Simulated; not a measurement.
# Photoemission of OH on a BN sheet in every 18 sites, part 2 of 5

Wanted: the XPS lines and the band structure of OH on a BN sheet in every 18 sites.

DFT, PBE, plane-wave PAW, default files, scalar-relativistic.

So far, gap on the path (eV): step 2 (the plain sheet) 4.67.

## 3. Relaxing the atoms

System of this step: B9HN9O. The cell holds 20 atoms: 1 H, 1 O, 9 N and 9 B. Cell: a = 7.536 Å, b = 7.536 Å, c = 16.643 Å, α = 90.0°, β = 90.0°, γ = 120.0°. It derives from BN. How the cell was made: modified sheet; group set above the sheet; group: OH. Vacuum lies along c.

Levels and vacuum steps follow bond lengths, so the atoms are relaxed first. A dipole correction cancels the field between unlike faces.

Contents of input.yaml:

```yaml
crystal:
  lattice:
    - [7.536, 0.0, 0.0]
    - [-3.768, 6.5263674429, 0.0]
    - [0.0, 0.0, 16.6427723984]
  atoms:
    - { symbol: H, position: [0.632118783, 0.113631954, 0.579397], spin: 0.3 }
    - { symbol: O, position: [0.559870247, 0.114838616, 0.530268623], spin: 0.3 }
    - { symbol: "N", position: [0.555323233, 0.109884301, 0.440453098], spin: 0.3 }
    - { symbol: B, position: [0.448997414, 0.890927195, 0.423198394], spin: 0.3 }
    - { symbol: B, position: [0.112299734, 0.224626645, 0.423011141] }
    - { symbol: B, position: [0.778366912, 0.223630806, 0.422935704], spin: 0.3 }
    - { symbol: "N", position: [0.557304652, 0.777481745, 0.422878007], spin: 0.3 }
    - { symbol: B, position: [0.446407207, 0.222171778, 0.422789686], spin: 0.3 }
    - { symbol: B, position: [0.108345505, 0.885853518, 0.422245637] }
    - { symbol: B, position: [0.776520691, 0.554412411, 0.422239309] }
    - { symbol: "N", position: [0.219367673, 0.777446256, 0.422119538], spin: 0.3 }
    - { symbol: B, position: [0.775889653, 0.887522878, 0.422087349] }
    - { symbol: "N", position: [0.888830627, 0.445711892, 0.422000162], spin: 0.3 }
    - { symbol: "N", position: [0.890888306, 0.780029123, 0.421852348] }
    - { symbol: "N", position: [0.223142587, 0.443006662, 0.421850702] }
    - { symbol: "N", position: [0.55964757, 0.445384477, 0.421825691], spin: 0.3 }
    - { symbol: B, position: [0.440810167, 0.555893563, 0.421525332] }
    - { symbol: B, position: [0.11441238, 0.559276101, 0.421256193] }
    - { symbol: "N", position: [0.221652998, 0.112872415, 0.420904213], spin: 0.3 }
    - { symbol: "N", position: [0.889659123, 0.110212298, 0.420603], spin: 0.3 }
magnetization:
  spin_polarized: true
kpoints:
  mp_grid: { grid: [6, 6, 1] }
scf:
  occupations: { method: fermi_dirac, width: 0.03 }
  n_extra_bands: 16
hamiltonian:
  xc: pbe
  pseudopotentials: { kind: paw }
output:
  forces: true
  write_potential: true
  volumetric_format: []
efield:
  axis: 3
  dipole_correction: true
relax:
  f_tol: 0.03
  max_steps: 45
```

On the command line:

```bash
> dft run input.yaml --threads 8 --pin off --max-ram 12288MiB --backend cpu --events-out ev --progress --plain --runs-dir out
```

Numbers of over 12 decimals in the logs are rounded to 6 here.

What it wrote:

```text
Warning: the band count 56 (scf.n_extra_bands) hosts the net moment |M| = 3.6000 μB (N_el = 79) but caps the reachable moment at 2·n_bands − N_el = 33.0000 μB, below the 62 bands that the automatic rule leaves for it — a moment growing past the seed, or the majority channel's smearing tail, pins there with fewer empty majority states than that count leaves; raise or omit scf.n_extra_bands unless the cap is intended
[...]
Crystal: 20 atoms, lattice volume = 818.537 Å³
Basis set: ecut = 420 eV, 16075 PW (Γ), exchange–correlation on 108×108×240 points (8 copies of the dense FFT grid, shifted against one another)
Bands: 56, of which v1, the nominal top of the filled ones, is band 40 counted from 1 (39 counted from 0)
Symmetry: 1 space group operations
k-points: 20 of 36 (time reversal used)
[...]
Starting moments: Σ|m| = 3.6 μB on 12 of 20 sites
[...]
SCF iter   1: F=—  HF=-5475.604265 eV  |F-HF|=—  |Δ(HF+E_count)|=         —  Δρ=4.30e-2 (↑3.46e-2 ↓4.30e-2)  dr2=4.79e1  dr2_m=5.03e-1  M=1.000 μB ∫|m|=1.156 μB  β_m=0.30  ethr=3.10e-3  p=0.000 e·Å  D=3.47e-7 V/Å  ΔV_dip=-0.00 eV  dr2_dipole=4.13e-3  V_vac-E_F(+/−)=7.11/7.11 eV  ⟨swp⟩=9.7  Hψ=12789  notcnv=0  defer=59
efield: sawtooth ramp at fractional position 0.9500 (placed from the atoms, in the widest stretch of the axis that holds none; the zero of the levels goes with the place), width 0.1000; the density the first Hamiltonian is built on has a dipole p = 0.000 e·Å; the dipole correction subtracts the counter field D = 3.47e-7 V/Å, which shifts the + side's vacuum level by -0.00 eV against the − side's; the planar-averaged density in the ramp window peaks in size at 6.9e-7 e/Å³
[...]
spin=Collinear: Resta preconditioning applied to the charge; magnetization (m = ρ↑ − ρ↓) channel mixes plain (no charge-response kernel on spin).
SCF iter   2: F=—  HF=-5462.498720 eV  |F-HF|=—  |Δ(HF+E_count)|=    1.31e1  Δρ=2.09e-2 (↑1.58e-2 ↓2.09e-2)  dr2=9.31e0  dr2_m=2.47e-1  M=0.999 μB ∫|m|=1.092 μB  β_m=0.30  ethr=3.10e-3  p=-0.033 e·Å  D=-7.34e-3 V/Å  ΔV_dip=0.12 eV  dr2_dipole=2.16e-3  V_vac-E_F(+/−)=5.42/5.30 eV  ⟨swp⟩=4.5  Hψ=5602  notcnv=0  defer=414  κ⁻¹=1.0e0(r=1)
[...]
SCF iter   8: F=—  HF=-5459.310681 eV  |F-HF|=—  |Δ(HF+E_count)|=   3.97e-3  Δρ=9.21e-4 (↑9.17e-4 ↓9.21e-4)  dr2=3.09e-5  dr2_m=6.32e-3  M=1.000 μB ∫|m|=1.045 μB  β_m=1.20  ethr=1.86e-7  p=-0.038 e·Å  D=-8.38e-3 V/Å  ΔV_dip=0.14 eV  dr2_dipole=7.29e-8  V_vac-E_F(+/−)=3.47/3.33 eV  ⟨swp⟩=3.1  Hψ=3712  notcnv=0  defer=393
[...]
spin-set hold released at iteration 8 (site moments contracting): the magnetisation degrees of freedom join the quasi-Newton model from the next iteration; the mixer history was flushed
SCF iter   9: F=—  HF=-5459.314969 eV  |F-HF|=—  |Δ(HF+E_count)|=   4.29e-3  Δρ=1.23e-4 (↑1.08e-4 ↓1.23e-4)  dr2=4.44e-5  dr2_m=8.46e-5  M=1.000 μB ∫|m|=1.055 μB  β_m=0.30  ethr=2.85e-8  p=-0.038 e·Å  D=-8.33e-3 V/Å  ΔV_dip=0.14 eV  dr2_dipole=9.05e-7  V_vac-E_F(+/−)=3.47/3.33 eV  ⟨swp⟩=14.4  Hψ=22703  notcnv=0
density mixer auto → msr1: gapped (density of states about μ 0.20 of a free-electron gas's, 92 screened modes)
SCF iter  10: F=—  HF=-5459.315336 eV  |F-HF|=—  |Δ(HF+E_count)|=   3.67e-4  Δρ=8.76e-5 (↑8.51e-5 ↓8.76e-5)  dr2=1.50e-5  dr2_m=4.93e-5  M=1.000 μB ∫|m|=1.056 μB  β_m=0.65  ethr=2.85e-8  p=-0.037 e·Å  D=-8.18e-3 V/Å  ΔV_dip=0.14 eV  dr2_dipole=1.09e-7  V_vac-E_F(+/−)=3.47/3.33 eV  ⟨swp⟩=9.6  Hψ=17221  notcnv=0
[...]
SCF iter  14: F=-5459.315755 eV  HF=-5459.315755 eV  |F-HF|=3.69e-8  |Δ(HF+E_count)|=   8.81e-9  Δρ=2.12e-6 (↑2.00e-6 ↓2.12e-6)  dr2=6.35e-8  dr2_m=1.99e-8  M=1.000 μB ∫|m|=1.061 μB  ethr=4.43e-10  p=-0.036 e·Å  D=-7.97e-3 V/Å  ΔV_dip=0.13 eV  dr2_dipole=1.53e-10  V_vac-E_F(+/−)=3.47/3.33 eV  ⟨swp⟩=8.0  Hψ=15436  notcnv=0
SCF 1 converged in 14 iterations: F = -5459.315755 eV  dr2 = 6.35e-8
[...]
relax step   1: F+E_penalty+E_count = -5459.31575493 eV  Δ(F+E_penalty+E_count) = +0.000e0 eV  max|allowed force component| = 6.532e0 eV/Å  Δτ_max = 0.0000 Å  (14 SCF iters, dr2 threshold 2.25e-5 eV, accepted)
[...]
Starting moments: Σ|m| = 3.6 μB on 12 of 20 sites; this step starts from the density that it was given
[...]
iter 1 solved again at ethr=5.19e-4 eV; its pass at ethr=3.10e-3 eV (dr2=4.10e-1 eV) is discarded
SCF iter   1: F=—  HF=-5460.440789 eV  |F-HF|=—  |Δ(HF+E_count)|=         —  Δρ=7.77e-3 (↑5.08e-3 ↓7.77e-3)  dr2=4.19e-1  dr2_m=9.95e-2  M=1.000 μB ∫|m|=1.060 μB  β_m=1.20  ethr=5.19e-4  p=-0.036 e·Å  D=-7.97e-3 V/Å  ΔV_dip=0.13 eV  dr2_dipole=1.01e-3  V_vac-E_F(+/−)=3.73/3.60 eV  ⟨swp⟩=1.6  Hψ=13647  notcnv=0  defer=362
efield: sawtooth ramp at fractional position 0.9500 (handed on by an earlier solve), width 0.1000; the density the first Hamiltonian is built on has a dipole p = -0.036 e·Å; the dipole correction subtracts the counter field D = -7.97e-3 V/Å, which shifts the + side's vacuum level by +0.13 eV against the − side's; the planar-averaged density in the ramp window peaks in size at 1.6e-6 e/Å³
[...]
SCF iter   2: F=—  HF=-5460.429363 eV  |F-HF|=—  |Δ(HF+E_count)|=   1.14e-2  Δρ=3.40e-3 (↑3.40e-3 ↓3.23e-3)  dr2=1.32e-1  dr2_m=1.08e-3  M=1.000 μB ∫|m|=1.053 μB  β_m=1.20  ethr=5.19e-4  p=-0.063 e·Å  D=-1.39e-2 V/Å  ΔV_dip=0.23 eV  dr2_dipole=1.35e-3  V_vac-E_F(+/−)=3.85/3.62 eV  ⟨swp⟩=2.2  Hψ=3670  notcnv=0  defer=362  κ⁻¹=1.0e0(r=1)
density mixer auto → broyden: gapped, where msr1 would fit the directions that read negative (density of states about μ 0.16 of a free-electron gas's, 92 screened modes)
SCF iter   3: F=—  HF=-5460.413400 eV  |F-HF|=—  |Δ(HF+E_count)|=   1.60e-2  Δρ=1.86e-3 (↑1.76e-3 ↓1.86e-3)  dr2=3.13e-2  dr2_m=4.06e-4  M=1.000 μB ∫|m|=1.052 μB  β_m=1.20  ethr=1.68e-4  p=-0.097 e·Å  D=-2.14e-2 V/Å  ΔV_dip=0.36 eV  dr2_dipole=8.88e-5  V_vac-E_F(+/−)=3.89/3.53 eV  ⟨swp⟩=2.6  Hψ=3295  notcnv=0  defer=385  κ⁻¹=1.6e-1(r=2)
[...]
SCF iter   7: F=-5460.418731 eV  HF=-5460.418729 eV  |F-HF|=1.86e-6  |Δ(HF+E_count)|=   6.87e-5  Δρ=2.99e-5 (↑2.99e-5 ↓2.76e-5)  dr2=1.46e-5  dr2_m=1.87e-7  M=1.000 μB ∫|m|=1.055 μB  ethr=1.27e-7  p=-0.110 e·Å  D=-2.42e-2 V/Å  ΔV_dip=0.40 eV  dr2_dipole=1.16e-7  V_vac-E_F(+/−)=3.88/3.48 eV  ⟨swp⟩=9.3  Hψ=17209  notcnv=0
SCF 2 converged in 7 iterations: F = -5460.418731 eV  dr2 = 1.46e-5
[...]
relax step   2: F+E_penalty+E_count = -5460.41873104 eV  Δ(F+E_penalty+E_count) = -1.103e0 eV  max|allowed force component| = 5.761e0 eV/Å  Δτ_max = 0.1638 Å  (7 SCF iters, dr2 threshold 1.00e-4 eV, accepted)
[...]
SCF iter   8: F=-5461.719679 eV  HF=-5461.719677 eV  |F-HF|=2.73e-6  |Δ(HF+E_count)|=   1.02e-5  Δρ=1.60e-5 (↑1.60e-5 ↓1.57e-5)  dr2=3.73e-6  dr2_m=7.17e-8  M=1.000 μB ∫|m|=1.062 μB  ethr=1.62e-8  p=-0.151 e·Å  D=-3.34e-2 V/Å  ΔV_dip=0.56 eV  dr2_dipole=1.78e-8  V_vac-E_F(+/−)=4.85/4.29 eV  ⟨swp⟩=10.4  Hψ=16030  notcnv=0
SCF 3 converged in 8 iterations: F = -5461.719679 eV  dr2 = 3.73e-6
[...]
relax step   3: F+E_penalty+E_count = -5461.71967933 eV  Δ(F+E_penalty+E_count) = -1.301e0 eV  max|allowed force component| = 3.270e0 eV/Å  Δτ_max = 0.1996 Å  (8 SCF iters, dr2 threshold 1.00e-4 eV, accepted)
[... from here on, the SCF cycles and remarks between the steps are left out ...]
relax step   4: F+E_penalty+E_count = -5462.16746730 eV  Δ(F+E_penalty+E_count) = -4.478e-1 eV  max|allowed force component| = 2.129e0 eV/Å  Δτ_max = 0.1961 Å  (8 SCF iters, dr2 threshold 1.00e-4 eV, accepted)
relax step   5: F+E_penalty+E_count = -5462.29676693 eV  Δ(F+E_penalty+E_count) = -1.293e-1 eV  max|allowed force component| = 9.991e-1 eV/Å  Δτ_max = 0.2000 Å  (7 SCF iters, dr2 threshold 1.00e-4 eV, accepted)
relax step   6: F+E_penalty+E_count = -5462.32981880 eV  Δ(F+E_penalty+E_count) = -3.305e-2 eV  max|allowed force component| = 4.503e-2 eV/Å  Δτ_max = 0.2000 Å  (7 SCF iters, dr2 threshold 1.00e-4 eV, accepted)
relax step   7: F+E_penalty+E_count = -5462.32982128 eV  Δ(F+E_penalty+E_count) = -2.477e-6 eV  max|allowed force component| = 4.522e-2 eV/Å  Δτ_max = 0.0000 Å  (6 SCF iters, accepted)
relax step   8: F+E_penalty+E_count = -5462.33047151 eV  Δ(F+E_penalty+E_count) = -6.502e-4 eV  max|allowed force component| = 1.353e-1 eV/Å  Δτ_max = 0.0397 Å  (10 SCF iters, accepted)
relax step   9: F+E_penalty+E_count = -5462.33167292 eV  Δ(F+E_penalty+E_count) = -1.201e-3 eV  max|allowed force component| = 1.512e-2 eV/Å  Δτ_max = 0.0218 Å  (5 SCF iters, dr2 threshold 1.83e-5 eV, accepted)
relax step  10: F+E_penalty+E_count = -5462.33167392 eV  Δ(F+E_penalty+E_count) = -9.984e-7 eV  max|allowed force component| = 2.007e-2 eV/Å  Δτ_max = 0.0000 Å  (4 SCF iters, accepted)
relax step  11: F+E_penalty+E_count = -5462.33175963 eV  Δ(F+E_penalty+E_count) = -8.571e-5 eV  max|allowed force component| = 6.479e-2 eV/Å  Δτ_max = 0.0306 Å  (10 SCF iters, accepted)
relax step  12: F+E_penalty+E_count = -5462.33187141 eV  Δ(F+E_penalty+E_count) = -1.118e-4 eV  max|allowed force component| = 7.854e-3 eV/Å  Δτ_max = 0.0123 Å  (5 SCF iters, dr2 threshold 4.20e-6 eV, accepted)
[...]
SCF iter   5: F=-5462.331872 eV  HF=-5462.331872 eV  |F-HF|=2.06e-9  |Δ(HF+E_count)|=   2.18e-8  Δρ=8.97e-7 (↑8.13e-7 ↓8.97e-7)  dr2=9.95e-9  dr2_m=1.81e-9  M=1.000 μB ∫|m|=1.078 μB  ethr=7.62e-11  p=-0.141 e·Å  D=-3.12e-2 V/Å  ΔV_dip=0.52 eV  dr2_dipole=1.61e-10  V_vac-E_F(+/−)=5.88/5.36 eV  ⟨swp⟩=6.2  Hψ=12876  notcnv=0
SCF 13 converged in 5 iterations: F = -5462.331872 eV  dr2 = 9.95e-9
relax step  13: F+E_penalty+E_count = -5462.33187195 eV  Δ(F+E_penalty+E_count) = -5.406e-7 eV  max|allowed force component| = 7.046e-3 eV/Å  Δτ_max = 0.0000 Å  (5 SCF iters, accepted)
NSCF: frozen V_eff on 20 k-points
the band table was solved once a step of the walk had ended and its energy, with any forces and stress, was formed, with the checks that follow a solve (15491 applications of the Hamiltonian). They found nothing against the state; the energy, forces and stress were not computed again (output.eigenvalues in the input reference)
[...]
SCF converged after 5 iterations
Stability not checked: this state was not tested for a lower state beside it, because the mixer in use, unlike msr1, does not test its closes by its own steps (another_mixer; see scf.mixing.algorithm and scf.lower_state_search)
Magnetization: 1.0000 μB (40.0000 up, 39.0000 down)
Absolute magnetization: 1.0787 μB (∫|ρ↑−ρ↓|, with the PAW one-centre terms)
[...]
Per-site moments (μB) at R_I (Å): [(-0.00365913, 0.404185), (0.261414, 0.404185), (0.114478, 0.601905), (-2.5363808613045372e-5, 0.596523), (-0.000193235, 0.597007), (0.000787332, 0.595800), (0.000609299, 0.596923), (0.000240911, 0.596241), (0.000337452, 0.597767), (0.000530959, 0.597938), (0.000778797, 0.596523), (0.000447801, 0.597634), (0.00375718, 0.595800), (0.00294269, 0.597938), (0.00298728, 0.597849), (0.00141699, 0.596500), (-0.000128608, 0.597631), (-0.000175232, 0.596661), (0.00155439, 0.596241), (0.00378061, 0.596001)]
Free energy (F): -5462.331872 eV
[...]
Internal energy: -5462.331872 eV  (E = F + TS)
E sigma→0 (E₀):  -5462.331872 eV
Entropy (-TS):   -0.000000 eV (-0.000 meV/atom)
Fermi energy:    -3.384154 eV
Dipole field:    D = -0.031166 V/Å  (p = -0.140981 e·Å, saw-weighted, corrected)
Work function:   Φ+ = 5.8801 eV   Φ− = 5.3614 eV
Levels:          The Fermi level and band energies are counted from a zero that moves with the ramp; work functions are not
[...]
--- Forces (eV/Å), atoms counted from 1 ---
  atom   1  H     -0.00704677    -0.00385564    -0.00354676
  atom   2  O      0.00617280     0.00328475     0.00131138
  atom   3  N      0.00110133    -0.00065744    -0.00373477
  atom   4  B      0.00112294     0.00119797     0.00462503
  atom   5  B      0.00143684    -0.00105557    -0.00254326
  atom   6  B      0.00557245     0.00116762     0.00291429
  atom   7  N     -0.00210160    -0.00113003     0.00055238
  atom   8  B     -0.00416758     0.00099761     0.00540784
  atom   9  B     -0.00322100    -0.00060347     0.00120554
  atom  10  B      0.00117511    -0.00077289     0.00018771
  atom  11  N      0.00268226    -0.00210758    -0.00104535
  atom  12  B      0.00377460     0.00137466    -0.00040671
  atom  13  N     -0.00383089    -0.00063996    -0.00017948
  atom  14  N     -0.00016817    -0.00010140     0.00028391
  atom  15  N     -0.00051853     0.00170192     0.00152640
  atom  16  N      0.00037596     0.00265867    -0.00191252
  atom  17  B     -0.00051107    -0.00345228    -0.00205294
  atom  18  B      0.00058533     0.00071435    -0.00054371
  atom  19  N      0.00199198     0.00256551    -0.00120312
  atom  20  N     -0.00443745    -0.00127199    -0.00097351
  max |Σ_I F_I| component: 1.28e-4 eV/Å
--- Band table (eV; the first three rows and the last of 40) ---
  k-point 0 ↑: bands = [... 36 lower, -5.2170, -4.6097, -3.8341, -3.8232, 0.8182, 0.8972, 0.9321, 1.7500, ... 12 higher]
  k-point 1 ↑: bands = [... 36 lower, -5.2003, -4.6020, -3.9707, -3.9528, 0.9210, 0.9888, 1.0382, 1.8358, ... 12 higher]
  k-point 2 ↑: bands = [... 36 lower, -4.9823, -4.5730, -4.3486, -4.2464, 1.1849, 1.2406, 1.3232, 1.3867, ... 12 higher]
  k-point 19 ↓: bands = [... 36 lower, -4.8646, -4.7464, -4.0855, -2.8871, 1.0153, 1.5820, 1.6601, 1.6620, ... 12 higher]
--- Relaxed structure (13 steps of the walk, 13 accepted, 0 SCFs on fresh bases) ---
  F+E_penalty+E_count = -5462.33187195 eV   max|allowed force component| = 7.046e-3 eV/Å
  atoms:
    - { symbol: H, position: [0.628226, 0.131275, 0.579470] }
    - { symbol: O, position: [0.485669, 0.062797, 0.561045] }
    - { symbol: N, position: [0.560843, 0.113726, 0.422190] }
    - { symbol: B, position: [0.448179, 0.889450, 0.423518] }
    - { symbol: B, position: [0.116261, 0.224581, 0.420942] }
    - { symbol: B, position: [0.784407, 0.225458, 0.421153] }
    - { symbol: N, position: [0.560229, 0.779822, 0.421734] }
    - { symbol: B, position: [0.448207, 0.225199, 0.422919] }
    - { symbol: B, position: [0.116083, 0.891164, 0.420939] }
    - { symbol: B, position: [0.782321, 0.557875, 0.421248] }
    - { symbol: N, position: [0.226739, 0.779781, 0.420460] }
    - { symbol: B, position: [0.782220, 0.890779, 0.421365] }
    - { symbol: N, position: [0.893778, 0.446763, 0.420747] }
    - { symbol: N, position: [0.893575, 0.779979, 0.420895] }
    - { symbol: N, position: [0.226936, 0.446653, 0.421155] }
    - { symbol: N, position: [0.560195, 0.446741, 0.421612] }
    - { symbol: B, position: [0.449140, 0.557830, 0.421676] }
    - { symbol: B, position: [0.116291, 0.558151, 0.420816] }
    - { symbol: N, position: [0.226817, 0.113379, 0.420555] }
    - { symbol: N, position: [0.893741, 0.113411, 0.421001] }
```

The job ended after 5.5 min (8 threads of Arm Neoverse V2, shared host; peak memory 2.8 GiB; 43 min of CPU time).

Step by step:

```
step  energy less that of the first step (eV)  largest force component (eV/Å)
   1                                   0.0000                          6.5324
   2                                  -1.1030                          5.7605
   3                                  -2.4039                          3.2696
   4                                  -2.8517                          2.1295
   5                                  -2.9810                          0.9991
   6                                  -3.0141                          0.0450
   7                                  -3.0141                          0.0452
   8                                  -3.0147                          0.1353
   9                                  -3.0159                          0.0151
  10                                  -3.0159                          0.0201
  11                                  -3.0160                          0.0648
  12                                  -3.0161                          0.0079
  13                                  -3.0161                          0.0070
```

The atoms that moved most (Å):

```
atom      dx      dy      dz  length
  O2  -0.363  -0.340   0.512   0.714
  N3   0.027   0.025  -0.304   0.306
  H1  -0.096   0.115   0.001   0.150
 B17   0.055   0.013   0.003   0.057
 N11   0.047   0.015  -0.028   0.056
  B9   0.038   0.035  -0.022   0.056
  B6   0.039   0.012  -0.030   0.050
  B5   0.030   0.000  -0.034   0.046
```

Numbers from this step:

* free energy: -5462.3319 eV
* Fermi energy: -3.384 eV
* gap by band count: 0.9189 eV
* magnetization: 1.0000 μB
* absolute magnetization: 1.079 μB
* symmetry operations: 1
* work function, upper face: 5.880 eV
* work function, lower face: 5.361 eV

The relaxation ends 151 meV an atom lower, with a largest force component of 0.0070 eV/Å.

(Part 2 of 5 ends here.)

[Logs are printed without paths, hosts, clocks, repeated set-up lines and the standing remarks that a program may print on its own settings, such as how far it seeks lower states.]

[Hosts, paths, dates, database ids (printed as entryN), source tags and the programs' standing remarks are cut or masked in the printed files.]

[Maps of the electrostatic potential energy from the program leave out the sawtooth potential of an applied field or a dipole correction, so their vacuum need not be flat; work functions include it.]
